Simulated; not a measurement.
## 1T-TaSeTe monolayer in a perpendicular field

Wanted: the out-of-plane response of the 1T-TaSeTe monolayer. A positive field points along +c.

Main program and level: unnamed code; plane-wave DFT, PBE-D3(BJ), built-in PAW.

### 1. The starting structure

The cell holds 3 atoms: 1 Te, 1 Ta and 1 Se. Cell: a = 3.828 Å, b = 3.828 Å, c = 38.161 Å, α = 90.0°, β = 90.0°, γ = 120.0°. Vacuum lies along c.

### 2. Relaxation

The starting cell is a guess, so the in-plane lattice and the atoms are relaxed first, with the slab cut off from its images along the normal.

Input file input.yaml:

```yaml
crystal:
  lattice:
    - [3.827645, 0.0, 0.0]
    - [-1.9138225, 3.3148378067, 0.0]
    - [0.0, 0.0, 38.1605983637]
  atoms:
    - { symbol: Te, position: [0.6666666667, 0.3333333333, 0.453347189] }
    - { symbol: Ta, position: [0.0, 0.0, 0.5037622936], spin: 1.0 }
    - { symbol: Se, position: [0.3333333333, 0.6666666667, 0.546652811] }
  periodic: [true, true, false]
magnetization:
  spin_polarized: true
kpoints:
  mp_grid: { grid: [12, 12, 1] }
hamiltonian:
  xc: pbe
  dispersion: d3bj
scf:
  occupations: { method: fermi_dirac, width: 0.05 }
  convergence: { dr2_threshold: 1.0e-09 }
relax:
  f_tol: 0.004
  max_steps: 90
  cell: {}
output:
  write_potential: true
  write_density: true
  volumetric_format: npy
```

Started as:

```
$ dft run input.yaml --threads 4 --pin off --max-ram 6144MiB --backend cpu --events-out ev --progress --plain --runs-dir out
```

Numbers of over 12 decimals in the logs are rounded to 6 here.

The log of the run:

```text
Warning: relax.cell: scf.convergence.dr2_threshold = 1e-9 eV is looser than the 1.6314116076e-10 eV advised for a relaxation that steers and ends on the stress (1e-10 eV for each atom of the cell: 3, times the square of relax.cell.stress_2d_tol = 0.05 N/m over 13.6 Å (the atoms' height at the walk's start and 5 Å past either face), 3.687e-2 GPa, over a crystal's default 0.05). What an SCF threshold leaves in a stress goes as its square root, and in the free energy as the threshold itself, and one threshold admits the most on a small cell: [figures from the program's tests cut] Set scf.convergence.dr2_threshold to 1.6314116076e-10 eV or tighter. [rest of the remark cut]
Engine: dft, aarch64-unknown-linux-gnu
Pseudopotentials: kind: paw
Pseudopotential: Te, paw, valence charge 16, recommended cutoff 420 eV (normal), Te.paw
Pseudopotential: Ta, paw, valence charge 13, recommended cutoff 420 eV (normal), Ta.paw
Pseudopotential: Se, paw, valence charge 16, recommended cutoff 420 eV (normal), Se.paw
Functional definition: PBE
  parameter kappa = 0.804
  parameter beta = 0.066725
  exchange = pbe_x(kappa = kappa, mu = beta*pi^2/3)
  correlation = pbe_c(beta = beta)
Crystal: 3 atoms, lattice volume = 484.183 Å³
Basis set: ecut = 420 eV, 9451 PW (Γ), exchange–correlation on 54×54×512 points (8 copies of the dense FFT grid, shifted against one another)
Bands: 28, of which v1, the nominal top of the filled ones, is band 23 counted from 1 (22 counted from 0)
Symmetry: 6 space group operations
Space group: P3m1 (ITA 156), of the structure as read, at distance tolerance 7.9e-5 Å
Magnetic group: BNS 156.49 (UNI 1279), of the structure as read, at distance tolerance 7.9e-5 Å
k-points: 19 of 144 (time reversal used)
Non-local potential: Te, projectors of the file, l = 0: 2, l = 1: 2, l = 2: 2, l = 3: 2
Non-local potential: Ta, projectors of the file, l = 0: 3, l = 1: 2, l = 2: 2, l = 3: 1
Non-local potential: Se, projectors of the file, l = 0: 2, l = 1: 2, l = 2: 3, l = 3: 1
PAW form: soft (Blöchl's): semilocal exchange-correlation on the pseudo side does not see the compensation charge
PAW one-centre angular grid: Te, 590 points (default); XC on 64 Gauss nodes
PAW one-centre angular grid: Ta, 590 points (default); XC on 64 Gauss nodes
PAW one-centre angular grid: Se, 590 points (default); XC on 64 Gauss nodes
Initial density: superposition of atomic densities (neutral atoms: chi_scale 0, normalization atom)
Starting moments: Σ|m| = 1 μB on 1 of 3 sites
Initial wavefunctions: pseudopotential atomic-orbital guess
Functional: x = pbe(κ = 0.804, μ = 0.219515), c = pbe(β = 0.066725)
SCF iter   1: F=—  HF=-22383.635191 eV  |F-HF|=—  |Δ(HF+E_count)|=         —  Δρ=7.75e-3 (↑7.75e-3 ↓6.26e-3)  dr2=1.43e0  dr2_m=2.39e-2  M=0.591 μB ∫|m|=0.790 μB  β_m=0.30  ethr=3.10e-3  ⟨swp⟩=15.3  Hψ=6933  notcnv=0
Mixer restart at iter 1: flushing history
preconditioner: auto → LDOS  [metal: Δε(μ)=0.036 eV  Ē_g=7.602 eV  σ=0.050 eV  W_gap=0.18  n_scr=22 (ndim 8)  ℏωp=7.0 eV  f_vac=0.796  D(μ)=2.11/eV (n_scr^D=10)]
spin=Collinear: LDOS preconditioning applied to the charge; magnetization (m = ρ↑ − ρ↓) channel mixes plain (no charge-response kernel on spin).
SCF iter   2: F=—  HF=-22383.430418 eV  |F-HF|=—  |Δ(HF+E_count)|=   2.05e-1  Δρ=5.42e-3 (↑5.42e-3 ↓4.35e-3)  dr2=6.10e-1  dr2_m=1.34e-2  M=0.553 μB ∫|m|=0.757 μB  β_m=0.55  ethr=3.10e-3  ⟨swp⟩=2.2  Hψ=1738  notcnv=0  defer=10
SCF iter   3: F=—  HF=-22383.335992 eV  |F-HF|=—  |Δ(HF+E_count)|=   9.44e-2  Δρ=1.49e-3 (↑1.49e-3 ↓1.20e-3)  dr2=2.03e-2  dr2_m=2.31e-3  M=0.441 μB ∫|m|=0.645 μB  β_m=0.58  ethr=1.35e-3  ⟨swp⟩=4.1  Hψ=2091  notcnv=0  defer=11
SCF iter   4: F=—  HF=-22383.356517 eV  |F-HF|=—  |Δ(HF+E_count)|=         —  Δρ=1.45e-3 (↑1.45e-3 ↓1.26e-3)  dr2=1.63e-3  dr2_m=7.53e-3  M=0.273 μB ∫|m|=0.433 μB  β_m=0.58  ethr=4.51e-5  ⟨swp⟩=3.5  Hψ=2493  notcnv=0  defer=9
SCF iter   5: F=—  HF=-22383.359434 eV  |F-HF|=—  |Δ(HF+E_count)|=   2.92e-3  Δρ=9.31e-4 (↑9.31e-4 ↓8.97e-4)  dr2=2.79e-4  dr2_m=3.61e-3  M=0.225 μB ∫|m|=0.357 μB  β_m=0.66  ethr=3.62e-6  ⟨swp⟩=3.1  Hψ=2003  notcnv=0  defer=9
SCF iter   6: F=—  HF=-22383.362956 eV  |F-HF|=—  |Δ(HF+E_count)|=   3.52e-3  Δρ=4.33e-4 (↑4.33e-4 ↓3.81e-4)  dr2=9.28e-5  dr2_m=7.31e-4  M=0.132 μB ∫|m|=0.207 μB  β_m=0.89  ethr=6.20e-7  ⟨swp⟩=4.0  Hψ=2635  notcnv=0  defer=9
SCF iter   7: F=—  HF=-22383.364227 eV  |F-HF|=—  |Δ(HF+E_count)|=   1.27e-3  Δρ=1.88e-4 (↑1.25e-4 ↓1.88e-4)  dr2=1.42e-4  dr2_m=1.04e-4  M=0.056 μB ∫|m|=0.085 μB  β_m=0.95  ethr=2.06e-7  ⟨swp⟩=4.2  Hψ=2663  notcnv=0  defer=7
SCF iter   8: F=—  HF=-22383.364480 eV  |F-HF|=—  |Δ(HF+E_count)|=   2.54e-4  Δρ=4.51e-5 (↑3.99e-5 ↓4.51e-5)  dr2=3.52e-6  dr2_m=7.24e-6  M=0.012 μB ∫|m|=0.018 μB  β_m=0.97  ethr=2.06e-7  ⟨swp⟩=3.4  Hψ=2343  notcnv=0  defer=7
SCF iter   9: F=—  HF=-22383.364495 eV  |F-HF|=—  |Δ(HF+E_count)|=   1.43e-5  Δρ=1.28e-5 (↑1.28e-5 ↓1.15e-5)  dr2=2.58e-6  dr2_m=2.69e-7  M=-0.002 μB ∫|m|=0.004 μB  β_m=0.82  ethr=7.82e-9  ⟨swp⟩=4.7  Hψ=2673  notcnv=0  defer=7
SCF iter  10: F=—  HF=-22383.364494 eV  |F-HF|=—  |Δ(HF+E_count)|=   3.31e-7  Δρ=5.59e-6 (↑5.59e-6 ↓5.56e-6)  dr2=7.10e-8  dr2_m=1.27e-7  M=-0.002 μB ∫|m|=0.003 μB  β_m=0.84  ethr=5.73e-9  ⟨swp⟩=2.9  Hψ=2167  notcnv=0  defer=7
SCF iter  11: F=—  HF=-22383.364495 eV  |F-HF|=—  |Δ(HF+E_count)|=   4.83e-7  Δρ=1.26e-6 (↑1.08e-6 ↓1.26e-6)  dr2=7.39e-9  dr2_m=5.37e-9  M=-0.000 μB ∫|m|=0.000 μB  β_m=0.81  ethr=1.58e-10  ⟨swp⟩=4.2  Hψ=2644  notcnv=0  defer=7
SCF iter  12: F=—  HF=-22383.364495 eV  |F-HF|=—  |Δ(HF+E_count)|=   1.59e-8  Δρ=3.86e-7 (↑3.86e-7 ↓3.19e-7)  dr2=6.75e-10  dr2_m=4.98e-10  M=0.000 μB ∫|m|=0.000 μB  β_m=0.84  ethr=1.64e-11  ⟨swp⟩=3.4  Hψ=2376  notcnv=0  defer=7
SCF iter  13: F=—  HF=-22383.364495 eV  |F-HF|=—  |Δ(HF+E_count)|=   4.45e-9  Δρ=1.86e-7 (↑1.82e-7 ↓1.86e-7)  dr2=5.87e-11  dr2_m=1.38e-10  M=0.000 μB ∫|m|=0.000 μB  β_m=0.82  ethr=1.50e-12  ⟨swp⟩=3.4  Hψ=2424  notcnv=0  defer=7
SCF iter  14: F=-22383.364495 eV  HF=-22383.364495 eV  |F-HF|=1.16e-10  |Δ(HF+E_count)|=  9.93e-10  Δρ=4.57e-8 (↑4.02e-8 ↓4.57e-8)  dr2=8.73e-12  dr2_m=7.04e-12  M=0.000 μB ∫|m|=0.000 μB  ethr=1.00e-12  ⟨swp⟩=7.7  Hψ=6853  notcnv=0
[...]
relax step   4: F+E_penalty+E_count = -22383.91945835 eV  Δ(F+E_penalty+E_count) = -3.592e-2 eV  max|allowed force component| = 6.367e-2 eV/Å  Δτ_max = 0.0620 Å  P = +0.680 N/m  Ω = 410.396 Å³  energy of the carried Pulay correction = +2.049e-3 eV  fix = [c, alpha, beta]  reactions: c +0.000 N/m  (11 SCF iters, accepted)
[...]
relax step   5: F+E_penalty+E_count = -22383.92257825 eV  Δ(F+E_penalty+E_count) = -3.120e-3 eV  max|allowed force component| = 1.103e-2 eV/Å  Δτ_max = 0.0118 Å  P = -0.062 N/m  Ω = 416.859 Å³  energy of the carried Pulay correction = +1.856e-3 eV  fix = [c, alpha, beta]  reactions: c -0.000 N/m  (10 SCF iters, accepted)
[...]
relax step   6: F+E_penalty+E_count = -22383.92260746 eV  Δ(F+E_penalty+E_count) = -2.921e-5 eV  max|allowed force component| = 6.160e-4 eV/Å  Δτ_max = 0.0002 Å  P = -0.004 N/m  Ω = 416.532 Å³  energy of the carried Pulay correction = +1.866e-3 eV  fix = [c, alpha, beta]  reactions: c -0.000 N/m  (7 SCF iters, accepted)
Basis set: ecut = 420 eV, 8041 PW (Γ), exchange–correlation on 48×48×512 points (8 copies of the dense FFT grid, shifted against one another)
Initial wavefunctions: pseudopotential atomic-orbital guess (no wavefunctions were taken with the density)
iter 1 solved again at ethr=3.25e-7 eV; its pass at ethr=3.10e-3 eV (dr2=1.46e-4 eV) is discarded
SCF iter   1: F=—  HF=-22383.921188 eV  |F-HF|=—  |Δ(HF+E_count)|=         —  Δρ=2.41e-5 (↑2.41e-5 ↓2.41e-5)  dr2=1.20e-6  dr2_m=7.10e-11  M=0.000 μB ∫|m|=0.000 μB  β_m=0.65  ethr=3.25e-7  ⟨swp⟩=7.2  Hψ=11913  notcnv=0
preconditioner: auto → LDOS  [metal: Δε(μ)=0.046 eV  Ē_g=8.141 eV  σ=0.050 eV  W_gap=0.23  n_scr=18 (ndim 8)  ℏωp=7.5 eV  f_vac=0.801  D(μ)=1.98/eV (n_scr^D=10)]
spin=Collinear: LDOS preconditioning applied to the charge; magnetization (m = ρ↑ − ρ↓) channel mixes plain (no charge-response kernel on spin).
SCF iter   2: F=—  HF=-22383.921272 eV  |F-HF|=—  |Δ(HF+E_count)|=   8.38e-5  Δρ=8.44e-6 (↑8.44e-6 ↓8.44e-6)  dr2=2.24e-7  dr2_m=3.86e-11  M=0.000 μB ∫|m|=0.000 μB  β_m=0.52  ethr=2.66e-9  ⟨swp⟩=3.7  Hψ=2423  notcnv=0
SCF iter   3: F=—  HF=-22383.921272 eV  |F-HF|=—  |Δ(HF+E_count)|=   3.17e-7  Δρ=3.25e-6 (↑3.25e-6 ↓3.23e-6)  dr2=2.30e-8  dr2_m=2.22e-11  M=0.000 μB ∫|m|=0.000 μB  β_m=0.59  ethr=4.99e-10  ⟨swp⟩=2.8  Hψ=2226  notcnv=0
SCF iter   4: F=—  HF=-22383.921272 eV  |F-HF|=—  |Δ(HF+E_count)|=   8.23e-8  Δρ=5.15e-7 (↑5.15e-7 ↓5.09e-7)  dr2=1.79e-9  dr2_m=1.07e-11  M=0.000 μB ∫|m|=0.000 μB  β_m=0.67  ethr=5.10e-11  ⟨swp⟩=3.2  Hψ=2251  notcnv=0
SCF iter   5: F=-22383.921272 eV  HF=-22383.921272 eV  |F-HF|=1.12e-9  |Δ(HF+E_count)|=   3.58e-9  Δρ=1.01e-7 (↑9.14e-8 ↓1.01e-7)  dr2=5.16e-10  dr2_m=2.32e-12  M=0.000 μB ∫|m|=0.000 μB  ethr=2.22e-12  ⟨swp⟩=13.3  Hψ=8777  notcnv=0
the starting moments were not kept: the SCF closed with an absolute magnetisation of 1.0e-5 μB, where they sum to 1 μB in size (1 site). That is at most 0.1 of that sum. Measured as dr2_m measures the in/out step, that magnetisation stands 1.3e-11 eV from none, at or under the dr2_threshold of 1.0e-9 eV: it is no larger than a step whose dr2_m would equal this threshold.
SCF 7 converged in 5 iterations: F = -22383.921272 eV  dr2 = 5.16e-10
relax step   7: F+E_penalty+E_count = -22383.92127242 eV  Δ(F+E_penalty+E_count) = +1.335e-3 eV  max|allowed force component| = 2.825e-4 eV/Å  Δτ_max = 0.0000 Å  P = -0.014 N/m  Ω = 416.532 Å³  fix = [c, alpha, beta]  reactions: c -0.000 N/m  stress off target by 1.41e-2 N/m on what of the cell is left free  SCF on the basis re-selected at this cell (its energy is not comparable with the rows above)  (5 SCF iters)
basis re-selected at this cell: Δ(F+E_penalty+E_count) = +1.335e-3 eV, ΔP = -0.010 N/m vs the last step (what re-selecting the basis moved, of the pressure what is left beyond the Pulay correction that the steps carried, after the strain that the cell walked since its last selection, with what the two solves' SCF thresholds leave and, on support functions, any second-order correction that the steps lacked; it is no measure of the basis error at this ecutwfc). The dense FFT grid was sized anew with the basis: this SCF ran on 24×24×256 points, the steps before it on 27×27×256, so part of this shift can come from that change (see relax.cell in the input reference). [rest of the remark cut]
WARN: The input density's exchange-correlation potential varies sharply where the density is thin. Do not read a vacuum level from v_tot or v_xc, or from such a field of the output density. On a cell that repeats whose density bears no net charge and no dipole along the vacuum's axis use v_es (v_loc + v_h of the components); under efield.dipole_correction with no amplitude use v_es + v_field, which holds any external [...]
SCF converged after 5 iterations
Magnetization: 0.0000 μB (22.5000 up, 22.5000 down)
Absolute magnetization: 0.0000 μB (∫|ρ↑−ρ↓|, with the PAW one-centre terms)
Spin contamination: 0.0000 ħ² per cell (⟨S²⟩ above its minimum at these occupations)
Per-site moments (μB) at R_I (Å): [(-6.311842422464799e-7, 1.152489), (5.0057576421899165e-6, 1.072439), (-1.2684312783548481e-8, 1.072439)]
Free energy (F): -22383.921272 eV
Harris-Foulkes:  -22383.921272 eV  (|F-HF|=1.12e-9)
Internal energy: -22383.904829 eV  (E = F + TS)
E sigma→0 (E₀):  -22383.913051 eV
Entropy (-TS):   -0.016444 eV (-5.481 meV/atom)
Fermi energy:    -4.417000 eV
--- Per-component energies (eV) ---
  E_band       = -1485.873355
  E_kinetic    = 665.611314
  E_local      = -134206.955876  (includes V_loc(G=0)·N_el)
  E_nonlocal   = -891.549839
  E_hartree    = 66814.152519
  E_xc         = -447.313536
  E_vxc        = -406.828922  (∫ρ·V_xc dr)
  E_paw        = -14970.507030  (= ΣΔE_a)
  E_vpaw       = -274.452029  (= ΣTr[D̂ρ^β])
  E_aug_tail   = -0.000608  (compensation charges beyond the density's cutoff)
  E_ewald      = 60653.680283
  E_disp       = -1.022055  (pairwise vdW)
  E_smearing   = -0.016444  (= −TS)
  E_closure    = -0.000000  (closes the sum)
  Σ components = -22383.921272   (vs F -22383.921272, Δ=0.00e0)
--- Forces (eV/Å), atoms counted from 1 ---
  atom   1  Te    -0.00000000    -0.00000000     0.00004678
  atom   2  Ta    -0.00000000     0.00000000     0.00023759
  atom   3  Se     0.00000000     0.00000000    -0.00028152
  max |Σ_I F_I| component: 2.85e-6 eV/Å
--- 2D stress c σ (N/m, compression-positive) ---
       -0.014141       0.000000       0.000000
       -0.000000      -0.014141       0.000000
        0.000000       0.000000      -0.000000
  P = ½ c Tr σ = -0.0141 N/m
--- Band table (eV; the first three rows and the last of 38) ---
  k-point 0 ↑: bands = [... 19 lower, -7.0256, -4.3891, -4.2222, -4.2222, -3.7675, -3.7675, -1.0002, -0.3992, ... 1 higher]
  k-point 1 ↑: bands = [... 19 lower, -6.6426, -5.0699, -4.6567, -4.3709, -3.5082, -3.3511, -0.9733, -0.7897, ... 1 higher]
  k-point 2 ↑: bands = [... 19 lower, -6.6189, -6.1908, -5.1405, -4.5533, -3.3218, -2.9305, -1.5414, -0.6116, ... 1 higher]
  k-point 18 ↓: bands = [... 19 lower, -7.8390, -7.6519, -7.4198, -3.3158, -3.0677, -3.0558, -0.9074, -0.4039, ... 1 higher]
  the weakly bound empty levels are not read free of the cell's end (no_gap_told)
--- Relaxed structure (6 steps of the walk, 6 accepted, 1 SCFs on fresh bases) ---
  F+E_penalty+E_count = -22383.92127242 eV   max|allowed force component| = 2.825e-4 eV/Å   (the final SCF, on the basis selected at the relaxed cell)
  cell:  # Å, volume = 416.5319 Å³
    - [3.550187, 0.0, 0]
    - [-1.775094, 3.074552, 0]
    - [0, 0, 38.1605983637]
  atoms:
    - { symbol: Te, position: [0.666667, 0.333333, 0.454115] }
    - { symbol: Ta, position: [-1.125169959452938e-19, 0, 0.503868] }
    - { symbol: Se, position: [0.333333, 0.666667, 0.545779] }
```

Elapsed: 85 s, on 4 threads of Arm Neoverse V2, shared host; peak memory 1.1 GiB; 5.6 min of CPU time.

The steps of the relaxation:

```
step  energy less that of the first step (eV)  largest force component (eV/Å)  volume (Å³)
   1                                   0.0000                          1.5824       484.18
   2                                  -0.3104                          0.7661       469.91
   3                                  -0.5190                          0.2119       438.01
   4                                  -0.5550                          0.0637       410.40
   5                                  -0.5581                          0.0110       416.86
   6                                  -0.5581                          0.0006       416.53
  7*                                  -0.5568                          0.0003       416.53
```

Relaxation steps marked * repeat the geometry before them on a plane-wave basis chosen anew for their cell, so energy and pressure can jump there.

Forces are held to the 6 operations that the run works with; a distortion that breaks them can't arise in this run.

```
cell as run  before  after  change
      a (Å)   3.828  3.550  -7.2 %
      b (Å)   3.828  3.550  -7.2 %
```

The atoms that moved most (Å, along periodic axes as changes of fractional coordinates times the final cell, across vacuum about the mean position):

```
atom     dx     dy      dz  length
 Se3  0.000  0.000  -0.033   0.033
 Te1  0.000  0.000   0.029   0.029
```

Final coordinates:

```
Te Ta Se
1.0
     3.55019    0.00000    0.00000
    -1.77509    3.07455    0.00000
     0.00000    0.00000   38.16060
Te Ta Se
1 1 1
Direct
  0.66667 0.33333 0.45412
  0.00000 0.00000 0.50387
  0.33333 0.66667 0.54578
```

Numbers from this step:

- energy at zero smearing: -22383.9131 eV

The lattice constant a goes from 3.828 to 3.550 Å.

[end of part 1 of 3]

[Logs are printed without paths, hosts, clocks, repeated set-up lines and the standing remarks that a program may print on its own settings, such as how far it seeks lower states.]

[Hosts, paths, dates, database ids (printed as entryN), source tags and the programs' standing remarks are cut or masked in the printed files.]

[Maps of the electrostatic potential energy from the program leave out the sawtooth potential of an applied field or a dipole correction, so their vacuum need not be flat; planar profiles and work functions include it.]
